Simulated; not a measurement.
# Convergence of a linear-scaling basis for diamond-structure Si, size series (64 atoms), part 3 of 3

Wanted: errors and times of a linear-scaling basis for diamond-structure Si, size series (64 atoms). A setting counts as converged where the r.m.s. difference of forces stays under 1 % of the r.m.s. force.

Kohn-Sham DFT, PBE, PAW (set soft_2), plane waves.

The cell: 64 Si. The Brillouin zone is sampled at Γ only, in a cell whose shortest periodic width is 11 Å.

So far. Step 12 (Support functions medium, radius 6.09 Å): Forces differ from the reference by 0.043 meV/Å r.m.s., 0.0053 % of their size, well within a tolerance of 1 %. It took 13 times the reference's time (shared host, so rough). The two runs also began from different starting densities, which bears on cycles and time.

**14. Another try, on a changed input**

A doubtful change is made on purpose, to see how the program answers.

This step: Kohn-Sham DFT, PBE, PAW (set soft_2), plane waves.

input.yaml

```yaml
crystal:
  lattice:
    - [10.862, 0.0, 0.0]
    - [0.0, 10.862, 0.0]
    - [0.0, 0.0, 10.862]
  atoms:
    [... the 64 atom lines of step 2 ...]
kpoints:
  mp_grid: { grid: [1, 1, 1] }
hamiltonian:
  xc: pbe
scf:
  occupations: { method: fixed }
  max_iter: 60
output:
  forces: true
basis:
  ecutwfc: "120 eV"
```

On the command line:

```console
> dft run input.yaml --threads 4 --pin off --max-ram 8192MiB --backend cpu --events-out ev --progress --plain --runs-dir out
```

Numbers of over 12 decimals in the logs are rounded to 6 here.

The log of the run:

```text
Warning: basis.ecutwfc = 120 eV is below the records' recommended 420 eV, and the density's cutoff is lower with it unless basis.ecutrho_ratio is high enough to keep the records' density cutoff: compare with a run at a higher cutoff
[...]
Crystal: 64 atoms, lattice volume = 1281.532 Å³
Basis set: ecut = 120 eV, 3887 PW (Γ), exchange–correlation on 80×80×80 points (8 copies of the dense FFT grid, shifted against one another)
Bands: 192, of which v1, the nominal top of the filled ones, is band 128 counted from 1 (127 counted from 0)
Symmetry: 1 space group operations
[...]
k-points: 1
[...]
SCF iter   1: F=—  HF=-40656.879643 eV  |F-HF|=—  |Δ(HF+E_count)|=         —  Δρ=8.30e-3  dr2=2.17e-1  ethr=1.77e-3  ⟨swp⟩=5.0  Hψ=608  notcnv=0  defer=60
[...]
SCF iter   7: F=-40656.747097 eV  HF=-40656.747097 eV  |F-HF|=3.00e-8  |Δ(HF+E_count)|=   9.74e-7  Δρ=2.21e-6  dr2=1.68e-7  ethr=3.91e-10  ⟨swp⟩=4.0  Hψ=445  notcnv=0
SCF 1 converged in 7 iterations: F = -40656.747097 eV  dr2 = 1.68e-7
[...]
SCF converged after 7 iterations
Free energy (F): -40656.747097 eV
[...]
Internal energy: -40656.747097 eV  (E = F + TS)
E sigma→0 (E₀):  -40656.747097 eV
Fermi energy:    6.624367 eV
[...]
--- Forces (eV/Å), atoms counted from 1 ---
  atom   1  Si     0.94535668     0.85621338     0.18120137
  atom   2  Si    -0.78546355     0.73766201    -0.95194617
  atom   3  Si     1.69914881     0.30581020    -0.60250101
  atom   4  Si    -0.52958743     0.62368606    -1.39790589
  atom   5  Si     0.07488407    -0.81905875     1.49152279
  atom   6  Si    -2.06619337    -1.32981986     0.24193018
  atom   7  Si    -0.44772538    -0.56483078    -0.34443906
  atom   8  Si     0.49999196     0.50375830    -0.19434427
  atom   9  Si    -0.48354216    -0.03301276     0.07726191
  atom  10  Si     0.05921032    -0.17225568     0.22454519
  atom  11  Si     0.47295174     1.40632464    -0.98024631
  atom  12  Si     0.33050006    -0.50894812     0.20425114
  atom  13  Si     0.83193034     0.09251272    -1.41752778
  atom  14  Si    -1.31583031     0.53916351     0.68855824
[...]
atom  63  Si     0.71359647    -0.12532336    -1.23444595
  atom  64  Si     0.71147710     0.44164658     1.14528549
  max |Σ_I F_I| component: 3.74e-3 eV/Å
```

Run time: 0.99 s. Hardware: 4 threads of Arm Neoverse V2, shared host; peak memory 0.37 GiB.

The program notes that the cutoff lies under the one recommended for these potentials.

The run converged on the changed input; its numbers don't describe the system as set up.

The fault in the input: a cutoff far too low (basis.ecutwfc = "120 eV"). The fix is to take out basis.ecutwfc.

Against the plane-wave single point:

| Quantity | Value |
| --- | --- |
| r.m.s. difference of force components | 15 meV/Å |
| longest difference of force vectors | 49.37 meV/Å |
| force difference over r.m.s. force | 1.855 % |

**15. What each setting buys**

Differences are against the plane-wave reference (Kohn-Sham DFT, PBE, PAW (set soft_2), plane waves), whose r.m.s. force component is 0.808 eV/Å. Energies are set beside the reference only for runs with its functional, potentials and electron count. Times are for 4 threads of Arm Neoverse V2, shared host. The reference's time includes the DOS, ELF, the stress and grids, which some other runs skip.

```
                           run  Δ force, r.m.s. (meV/Å)  share of r.m.s. force (%)  Δ energy (meV/atom)  Δ gap (eV)  cycles   time  host memory (GiB)
                     reference                        -                          -                    -           -       7  8.3 s                1.0
plane waves at 750 eV (750 eV)                    0.042                     0.0052               -0.256      1.0e-4       7    9 s                2.0
```

**16. What each setting buys**

Each row is set against the run with plane waves at 750 eV (Kohn-Sham DFT, PBE, PAW (set soft_2), plane waves; r.m.s. force component 0.808 eV/Å). Energies are set beside the reference only for runs with its functional, potentials and electron count. Times are for 4 threads of Arm Neoverse V2, shared host.

```
                                    run  Δ force, r.m.s. (meV/Å)  share of r.m.s. force (%)  Δ energy (meV/atom)  Δ gap (eV)  cycles   time  host memory (GiB)
                              reference                        -                          -                    -           -       7    9 s                2.0
               support functions medium                    0.094                     0.0116              -0.0033           0       9   27 s                1.9
                  support functions low                    0.116                     0.0143              -0.0033      1.0e-4       8   25 s                1.9
                 support functions high                    0.013                     0.0015              -0.0497      1.0e-4      11   78 s                3.4
support functions medium, radius 3.94 Å                    0.199                     0.0247              -0.0033     -1.0e-4       9   24 s                1.8
support functions medium, radius 4.26 Å                    0.051                     0.0064              -0.0033           0       9   31 s                2.1
support functions medium, radius 4.55 Å                    0.045                     0.0056              -0.0033           0       9   35 s                2.3
support functions medium, radius 4.87 Å                    0.045                     0.0056              -0.0033           0       9   44 s                2.6
support functions medium, radius 5.48 Å                    0.051                     0.0063              -0.0033           0       9   72 s                3.4
support functions medium, radius 6.09 Å                    0.043                     0.0053              -0.0033           0       9  2 min                4.3
```

**17. The first run in detail**

The first run, on the default basis, asked for the full analyses, so its electronic structure is set out here.

Length of the force by element:

```
element  coordination  atoms  mean length of the force (eV/Å)  spread  least  most
     Si           all     64                             1.29   0.547  0.303  3.33
```

The mean of these charges, 0.037 e, is only the charge that the projection spills.

Löwdin charges by element (they lack the spilled electrons, 0.037 e an atom on average):

```
element  coordination  atoms  mean charge (e)  spread   least    most
     Si           all     64           0.0373  0.0074  0.0218  0.0543
```

States in the cell by windows of 1 eV, zero at the Fermi level; the larger projections on atomic orbitals stand beside the total:

```
from (eV)  to (eV)  total  Si p  Si s
      -10       -9   17.2   4.7  12.5
       -9       -8    7.0   2.8   4.1
       -8       -7   34.5  15.5  18.8
       -7       -6    2.6   1.9   0.7
       -6       -5   24.0  13.6  10.2
       -5       -4   16.8  16.0   0.7
       -4       -3   47.2  40.5   6.3
       -3       -2   20.7  20.5   0.1
       -2       -1   50.2  49.5   0.1
       -1        0    5.0   4.8   0.0
        0        1   20.3  12.3   5.5
        1        2   14.1   6.2   6.7
        2        3   37.3  23.7   6.3
        3        4   27.0  15.2   3.3
```

With fixed occupations the program's Fermi level is the highest filled level.

Between -13 and -10 eV lie 29 more states.

The levels nearest the highest filled one (over half full), pooled over k-points and spins:

```
level less the highest filled one (eV)  occupation
                                 -1.18           2
                                 -1.15           2
                                 -1.11           2
                                -0.152           2
                                -0.082           2
                                     0           2
                                 0.444           0
                                 0.474           0
                                 0.517           0
                                  0.54           0
                                 0.583           0
                                 0.617           0
```

Valence density in the ac plane at fractional y = 0.000, with atoms of Si within 0.2 Å of it. It is the smooth field of the valence electrons, not physical close to the nuclei.

Values in e/Å³, 13 rows by 16 columns, each cell a mean:
```
0.29 0.31 0.12 0.05 0.04 0.09 0.26 0.35 0.31 0.28 0.11 0.04 0.04 0.09 0.27 0.31
0.20 0.19 0.19 0.22 0.20 0.19 0.19 0.20 0.18 0.16 0.16 0.19 0.20 0.18 0.18 0.20
0.04 0.09 0.28 0.33 0.28 0.32 0.14 0.05 0.04 0.09 0.25 0.31 0.29 0.32 0.12 0.05
0.03 0.08 0.25 0.31 0.27 0.31 0.12 0.04 0.03 0.09 0.28 0.33 0.27 0.31 0.11 0.03
0.11 0.13 0.18 0.22 0.21 0.19 0.15 0.13 0.13 0.16 0.22 0.26 0.24 0.20 0.14 0.12
0.32 0.29 0.13 0.06 0.05 0.10 0.25 0.34 0.34 0.29 0.14 0.07 0.06 0.10 0.23 0.34
0.18 0.32 0.11 0.03 0.03 0.08 0.28 0.25 0.22 0.31 0.10 0.03 0.03 0.07 0.25 0.28
0.32 0.25 0.12 0.07 0.07 0.11 0.22 0.31 0.31 0.24 0.13 0.07 0.07 0.10 0.20 0.31
0.09 0.12 0.19 0.27 0.28 0.22 0.13 0.09 0.09 0.12 0.19 0.27 0.27 0.22 0.14 0.10
0.03 0.08 0.27 0.26 0.21 0.31 0.11 0.03 0.03 0.08 0.25 0.29 0.21 0.33 0.12 0.04
0.06 0.10 0.25 0.34 0.34 0.31 0.14 0.07 0.06 0.11 0.26 0.36 0.31 0.32 0.15 0.07
0.23 0.19 0.15 0.14 0.14 0.16 0.22 0.27 0.27 0.24 0.19 0.17 0.15 0.16 0.20 0.25
0.27 0.30 0.11 0.04 0.03 0.09 0.28 0.29 0.26 0.34 0.13 0.04 0.03 0.08 0.27 0.31
```
Columns run along a (10.9 Å), rows up along c (10.9 Å). Atoms in or near the plane, at fractional coordinates: Si at (0.00, 0.99), Si at (0.25, 0.25), Si at (0.00, 0.50), Si at (0.25, 0.76), Si at (0.50, 0.00), Si at (0.75, 0.24), Si at (0.49, 0.50), Si at (0.75, 0.76).

Electrostatic potential energy in the ac plane at fractional y = 0.000, with atoms of Si within 0.2 Å of it. With pseudopotentials it is smooth inside the atoms' cores, unlike the true potential.

Ten even steps from '0' (-53 eV) to '9' (10 eV), each cell a mean:
```
0279999999999620158999999999730
4689999999999876689999999999875
8999999999999999999999999999999
9999998778999999999999878999999
9999984225899999999997323699999
9999962002799999999985000489999
9999974114899999999986202689999
9999998778999999999998767899999
9999999999999999999999999999999
8899999999999988899999999999998
3579999999999742479999999999974
0158999999998500048999999999840
0168999999998610158999999999851
5689999999999865689999999999986
9999999999999999999999999999999
9999999889999999999999999999999
9999986336899999999998645799999
9999972002799999999986100489999
9999973003799999999986100489999
9999987557899999999998545799999
9999999999999999999999988999999
8999999999999988889999999999998
4689999999999742368999999999874
0269999999998510048999999999730
```
Columns run along a (10.9 Å; values clipped at the 3rd and 97th percentile), rows up along c (10.9 Å). Atoms in or near the plane, at fractional coordinates: Si at (0.00, 0.99), Si at (0.25, 0.25), Si at (0.00, 0.50), Si at (0.25, 0.76), Si at (0.50, 0.00), Si at (0.75, 0.24), Si at (0.49, 0.50), Si at (0.75, 0.76).

Löwdin charges run from +0.02 to +0.05 e, about a mean that is the spilled charge alone. The largest share in the top eV of filled states is Si p (100 % of the projected weight), and in the lowest eV of empty states Si p (59 % of the projected weight).

**18. Local order**

Bonds and neighbours are counted at the geometry of the runs.

Density 2.33 g/cm³, 20.02 Å³ an atom.

Pair distribution function in bins of 0.2 Å:

```
r (Å)  total
 2.10   0.05
 2.30   4.25
 2.50   1.46
 2.70   0.00
 2.90   0.00
 3.10   0.00
 3.30   0.00
 3.50   0.00
 3.70   1.93
 3.90   4.48
 4.10   0.08
 4.30   0.34
 4.50   4.00
 4.70   0.37
 4.90   0.00
 5.10   0.00
 5.30   0.55
 5.50   1.06
 5.70   0.16
 5.90   2.27
 6.10   0.31
 6.30   0.00
 6.50   1.01
 6.70   3.26
 6.90   0.57
 7.10   1.99
 7.30   0.04
 7.50   0.22
```

Bonds by pair of elements; cutoffs follow the first minimum of g(r), held within bounds set by covalent radii, and pairs that aren't listed don't count as bonded:

```
pair A-B  cutoff (Å)  bonds  mean length (Å)  spread (Å)  shortest (Å)  B about A  A about B
   Si-Si        2.83    128             2.35       0.068          2.16          4          4
```

How many atoms have how many bonded neighbours:

```
element  mean   4
     Si     4  64
```

Rings of the network by King's shortest-path rule, up to 12 atoms, one path for each pair of neighbours; H, halogens, alkali and alkaline-earth atoms are left out, and the last column divides by all other atoms, bonded or not:

```
ring size (atoms)  rings  per network atom
                6    128                 2
```

With the cutoffs above, all Si atoms have 4 bonded neighbours. All rings counted have 6 atoms.

A closer look about Si61, picked at random: 17 atoms, nearest first, numbered in the order of the input, with positions taken from that point.

```
atom      x      y      z  distance (Å)  bonds  Löwdin charge (e)     Fx     Fy  Fz (eV/Å)
Si61   0.00   0.00   0.00          0.00      4               0.04   0.14   0.65      -1.91
Si44  -1.37  -1.26   1.22          2.23      4               0.05   0.27  -1.74       0.59
Si62   1.34   1.34   1.26          2.27      4               0.05   0.84   0.52      -0.11
Si48   1.33  -1.28  -1.46          2.35      4               0.03   0.54  -0.76       0.34
Si58  -1.30   1.39  -1.52          2.43      4               0.02  -0.85  -0.42       1.27
Si49  -2.62   0.04   2.56          3.66      4               0.04  -1.13   0.15       1.08
Si55   0.09   2.76   2.53          3.74      4               0.03  -0.66   0.18       1.21
Si39   0.01  -2.72   2.58          3.75      4               0.04  -0.49   0.79       0.07
Si17   2.79   0.13   2.59          3.80      4               0.04  -0.58  -1.00       0.72
Si43  -2.67  -2.72  -0.09          3.81      4               0.04   0.29   0.42      -1.07
Si11   2.70  -2.77  -0.08          3.87      4               0.04   0.47   1.43      -1.00
Si27   2.73   2.75  -0.05          3.87      4               0.03  -0.64   0.06      -0.81
Si59  -2.69   2.83  -0.09          3.90      4               0.04  -0.07  -1.92      -0.93
Si47   0.04  -2.76  -2.78          3.92      4               0.03   0.09   0.22      -0.21
Si57  -2.71   0.00  -2.85          3.93      4               0.04   0.22   0.46       0.26
Si63  -0.05   2.78  -2.79          3.94      4               0.05   0.72  -0.13      -1.26
Si25   2.74   0.00  -2.87          3.96      4               0.04  -0.35   0.85       0.49
```

The column of bonds counts only the pairs Si-Si within 2.83 Å; other neighbours, such as metal atoms beside each other in a compound, aren't counted, and periodic images can show an atom twice.

**19. Outcome**

- free energy per atom: -635.6525 eV/atom
- density: 2.329 g/cm³
- pressure: 3.438 GPa
- r.m.s. force component: 0.8084 eV/Å
- gap (highest filled to lowest empty level): 0.4435 eV
- wall time of the 12 DFT runs: 7.9 min

**Reading.** Against plane waves at 750 eV, the forces differ by 0.094 meV/Å (0.012 %) with support functions medium, and by 0.013 meV/Å in the closest run (support functions high). At 64 atoms the fastest of the runs at a preset level, support functions low, takes 2.7 times the time of plane waves, in 8 SCF cycles against 7. Differences between support functions and plane waves include what basis error the plane-wave run still has. As the radius goes from 3.94 to 6.09 Å, the force difference goes from 0.20 to 0.043 meV/Å (not steadily; the least is 0.043 at 6.09 Å), and the time from 24 s to 2 min.

Filled and empty levels are parted by 0.444 eV at Γ alone; the mesh holds the band edges only if they fold onto it, so the gap at this level can be narrower or closed, while semilocal functionals tend to narrow gaps against experiment. With the cutoffs above, all Si atoms have 4 bonded neighbours.

**Limits.** The geometry was built by rule, was displaced at random and isn't relaxed at this level: its force components are 0.81 eV/Å r.m.s. The pressure of 3.4 GPa belongs to a cell and atoms that aren't relaxed at this level.

[Logs are printed without paths, hosts, clocks, repeated set-up lines and the standing remarks that a program may print on its own settings, such as how far it seeks lower states.]

[Hosts, paths, dates, database ids (printed as entryN), source tags and the programs' standing remarks are cut or masked in the printed files.]
